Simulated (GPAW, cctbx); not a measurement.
## PPb3C: deformation density and structure factors from DFT

Question: by how much does bonding change the X-ray structure factors of PPb3C, how firmly does DFT give the change, and what does a routine refinement make of it?

The start was made by putting kin elements into a known structure type; the compound need not exist, or be stable, in this form. All numbers below are calculated.

## Step 1: Relax the structure

The density hangs on the geometry, so cell and atoms are relaxed first, with the symmetry held. The cutoff is set higher than for the density because stress converges slowly with plane waves.

Settings: GPAW 26.7.0, PBE, 670 eV, 4×4×4 k-points, Fermi–Dirac width 0.1 eV, BFGS to 0.03 eV/Å.

```text
cell
1.0
     4.545000000    0.000000000    0.000000000
     0.000000000    4.545000000    0.000000000
     0.000000000    0.000000000    4.545000000
Pb P C
3 1 1
Direct
0.500000000 0.000000000 0.500000000
0.500000000 0.500000000 0.000000000
0.000000000 0.500000000 0.500000000
0.000000000 0.000000000 0.000000000
0.500000000 0.500000000 0.500000000
```

```console
$ OMP_NUM_THREADS=1 mpirun -n 4 gpaw python run.py > gpaw.log
```

```text
BFGS:    0      -19.425003        3.312042
BFGS:    1      -19.863912        2.866611
BFGS:    2      -20.865652        1.616452
BFGS:    3      -21.358309        0.599872
BFGS:    4      -21.450459        0.095732
BFGS:    5      -21.453275        0.007461
cell  4.9756 4.9756 4.9756  90.00 90.00 90.00
volume 123.182 A^3, largest force 0.000 eV/A, largest stress 0.05 GPa
```

The cell moved far, while the k-mesh and basis were chosen for the start, so the final shape may be somewhat biased.

After 5 steps the volume has changed by +31.2 % and the energy by -2.028 eV; the largest stress left is 0.05 GPa. It took 57 s on 4 cores of Intel(R) Xeon(R) Platinum 8488C (Sapphire Rapids) (shared host), peak memory 0.94 GiB.

Relaxed structure: Pm-3m (no. 221), a = 4.9756 Å, b = 4.9756 Å, c = 4.9756 Å, α = 90.00°, β = 90.00°, γ = 90.00°.

| atom | mult. | x | y | z |
| --- | --- | --- | --- | --- |
| Pb1 | 3 | 1/2 | 0 | 1/2 |
| P1 | 1 | 0 | 0 | 0 |
| C1 | 1 | 1/2 | 1/2 | 1/2 |

## Step 2: Density and charge transfer

X-rays see the whole electron density, so the PAW density is rebuilt with its core regions. Subtracting spherical free atoms from the same code cancels the cores and leaves the deformation density Δρ, the part due to bonding.

Settings: PBE, 550 eV, 5×5×5 k-points, Fermi–Dirac width 0.1 eV; primitive cell of 5 atoms.

```console
$ OMP_NUM_THREADS=1 mpirun -n 4 gpaw python run.py > gpaw.log
```

```text
|iter:   1|       0s |  -22.829788 | +0.11 |       |
|iter:   2|       0s |  -21.999233 | -1.52 | -1.12 |
|iter:   3|       1s |  -20.924116 | -1.63 | -1.19 |
...
|iter:   8|       5s |  -20.850356c| -5.61 | -3.59 |
|iter:   9|       6s |  -20.850353c| -6.91 | -4.26c|
|iter:  10|       7s |  -20.850353c| -7.76c| -4.68c|
```

```text
grid (54, 54, 54)  electrons 267.000  moved by bonding 0.870 e
deformation density beyond 0.5 A of the nuclei: max 0.078, min -0.035 e/A^3
atom        x       y       z   Voronoi charge  moment
Pb1    0.5000  0.0000  0.5000      0.249       0.00
Pb2    0.5000  0.5000  0.0000      0.249       0.00
Pb3    0.0000  0.5000  0.5000      0.249       0.00
P 4    0.0000  0.0000  0.0000     -0.344       0.00
C 5    0.5000  0.5000  0.5000     -0.403       0.00
mean inner potential of superposed free atoms 18.473 V
total magnetic moment 0.000 muB
```

Deformation density in a plane through the shortest contact of the Pb atom at the origin, in 0.01 e/Å³ (clipped at ±99); x from -1.6 to 4.1 Å, y from 2.4 down to -2.4 Å:

```text
 -3  -2  -1   0   0   0  -1  -2  -3   1   .   .  -1  -2  -2  -1
 -3  -2  -1   0   0   0  -1  -1  -2  -2   1   5   1  -3  -2  -1
 -2  -1  -1  -1  -1  -1  -1  -1  -2  -2  -2  -2  -2  -1  -1  -1
  0  -1  -2  -2  -2  -2  -2  -1   0   1   4   4   2   0  -1  -1
  2   0  -2  -3  -1  -2  -3  -1   1   4   7   8   5   3   0  -1
  5   2  -3   1   .  -1  -1   0   4   6   4   .   6   6   3  -2
  7   4  -1   6   .   .   2   1   6   7   .   .   5   8   4  -1
  5   2  -3   1   .  -1  -1   0   4   6   4   .   6   6   3  -2
  2   0  -2  -3  -1  -2  -3  -1   1   4   7   8   5   3   0  -1
  0  -1  -2  -2  -2  -2  -2  -1   0   1   4   4   2   0  -1  -1
 -2  -1  -1  -1  -1  -1  -1  -1  -2  -2  -2  -2  -2  -1  -1  -1
 -3  -2  -1   0   0   0  -1  -1  -2  -2   1   5   1  -3  -2  -1
 -3  -2  -1   0   0   0  -1  -2  -3   1   .   .  -1  -2  -2  -1
```

Atoms in or within 0.15 Å of the plane: Pb (0.0, 0.0), C (2.5, 0.0) Å. Dots mark points within about 0.45 Å of a nucleus; large values next to them are atomic features.

C gains most (-0.40 e) and Pb loses most (+0.25 e); C is the most electronegative element, but the order of the others doesn't follow electronegativity. Such charges fall far short of formal ones, since overlapping free atoms already put density on their neighbours. Along the shortest contact from the Pb atom at the map's origin, Pb–C at 2.49 Å, Δρ is +0.04 e/Å³ at the midpoint and highest, +0.08, 1.74 Å from Pb (points within 0.5 Å of a nucleus left out): little piles up between the atoms. Point values carry grid noise of about 0.01 e/Å³. The run needed 10 iterations, 15 s.

## Step 3: From the density to structure factors

The Fourier components of Δρ, added to those of the free atoms, give the static X-ray structure factors; the Mott–Bethe relation turns them into the Fourier components V of the potential that fast electrons feel.

```text
static structure factors of the conventional cell: F in electrons, V (Mott-Bethe) in volts
   h  k  l      d  |F| table  |F| free   |F| DFT   change   |V| free  |V| DFT  change %
   0  1  0  4.9756    69.550    69.447    69.492    0.045     3.273    3.232     -1.3
   0  1  1  3.5183    57.992    57.927    57.474   -0.453     1.415    1.624     14.7
   1  1  1  2.8727   222.019   221.926   221.636   -0.291    10.156   10.245      0.9
   0  2  0  2.4878   222.210   222.149   222.251    0.102    10.329   10.306     -0.2
   0  2  1  2.2252    60.969    60.936    61.118    0.182     2.223    2.189     -1.5
   1  2  1  2.0313    53.434    53.395    53.486    0.091     1.168    1.154     -1.2
   0  2  2  1.7591   200.094   200.078   200.109    0.031     7.706    7.703     -0.0
   1  2  2  1.6585    55.505    55.500    55.495   -0.005     1.791    1.792      0.0
   0  3  0  1.6585    55.505    55.500    55.583    0.083     1.791    1.783     -0.5
   0  3  1  1.5734    49.658    49.640    49.693    0.053     1.047    1.042     -0.5
   1  3  1  1.5002   183.840   183.792   183.883    0.091     5.963    5.956     -0.1
   2  2  2  1.4363   185.031   184.988   185.013    0.025     6.296    6.294     -0.0
   0  3  2  1.3800    51.501    51.501    51.492   -0.008     1.523    1.524      0.0
   1  3  2  1.3298    46.565    46.547    46.593    0.046     0.951    0.948     -0.3
```

The largest X-ray change is -0.45 e on 011, 0.8 % of |F|. For electrons V goes as (Z − F)/g², so a change of F counts against Z − F, which is small at low angle and wherever the atoms' terms cancel: |V| of 011 moves by +14.7 % (1.42 to 1.62 V) against -0.8 % in |F|. The last three rows change by 0.05 e or less, against 0.45 e at the top: the effect is concentrated at low angle. The tabulated Hartree–Fock atoms differ from the free DFT atoms by up to 0.10 e, so the choice of reference atom matters too.

## Step 4: Which functional?

The same geometry is run with other functionals, to see whether the bonding signal is larger than the spread between approximations. Free atoms are LDA for LDA and PBE otherwise; meta-GGAs and hybrids keep PBE cores. Any other changed setting is in the row's label.

```
   run  ΔF 011 (e)  ΔF 111 (e)  ΔF 021 (e)  q(C) (e)  moved (e)  time
   PBE      -0.453      -0.291      +0.182    -0.403      0.870  15 s
   LDA      -0.424      -0.292      +0.170    -0.383      0.813  13 s
r2SCAN      -0.480      -0.264      +0.215    -0.423      0.990  78 s
```

At the base's settings ΔF(011) spans -0.480 to -0.424 e, a spread of 12 % of the PBE value; over the three listed reflections the spread is at most 25 %, so sign and size hold across the functionals. Times are from shared hosts.

## Step 5: What a spherical-atom refinement makes of it

Routine crystallography fits spherical atoms. To see the bias, intensities are simulated from tabulated atoms plus the DFT change ΔF, so that bonding alone can misfit (8120 reflections of the full sphere, merged to the counts below, to 0.4 Å, 0.5 % proportional noise plus counting noise, assumed isotropic U as listed, Δρ smeared by the mean U) and refined with cctbx over different ranges.

```
                    range  data      R1  GooF  U Pb1 (true 0.0044)  U P1 (true 0.0082)  U C1 (true 0.0103)  largest shift (Å)  Δρ max, min (e/Å³)
                 all data   252  0.0017  0.96               0.0044              0.0082              0.0100             0.0000         0.36, -0.28
 low resolution, d > 0.84    39  0.0014  1.06               0.0044              0.0082              0.0094             0.0000         0.11, -0.11
     high order, d < 0.75   201  0.0020  0.93               0.0044              0.0081              0.0100             0.0000         0.25, -0.27
occupancies free, d > 0.7    60  0.0013  0.95               0.0044              0.0082              0.0107             0.0000         0.15, -0.15
```

With all data GooF is 0.96, so at this noise the bonding hardly shows; the top residual peak lies 0.79 Å from C and 2.13 Å from Pb. No U is off by more than 3 s.u. at low resolution. Symmetry fixes every coordinate, so the shifts are zero by construction. With Pb1 held at 1 and the scale free, the other occupancies refine to P1 0.999(0.004) and C1 1.026(0.014), within three s.u. of full.

## Step 6: Answer

Bonding moves 0.87 e in the primitive cell of PPb3C and changes the structure factors of the conventional cell in the table above by at most 0.45 e (011, 0.8 %). The shortest bond, Pb–C, has Δρ = +0.04 e/Å³ at its midpoint. At the base's settings ΔF(011) spans -0.480 to -0.424 e, a spread of 12 % of the PBE value; over the three listed reflections the spread is at most 25 %, so sign and size hold across the functionals. With all data GooF is 0.96, so at this noise the bonding hardly shows. Limits: static density, frozen cores, no spin–orbit coupling.

[Outputs are excerpts: Python notices, other lines and further rows are left out; steps that failed or that the build refused (PBEsol, TPSS) are not shown.]

[Logs are printed without paths, hosts, clocks, repeated set-up lines and the standing remarks that a program may print on its own settings, such as how far it seeks lower states.]
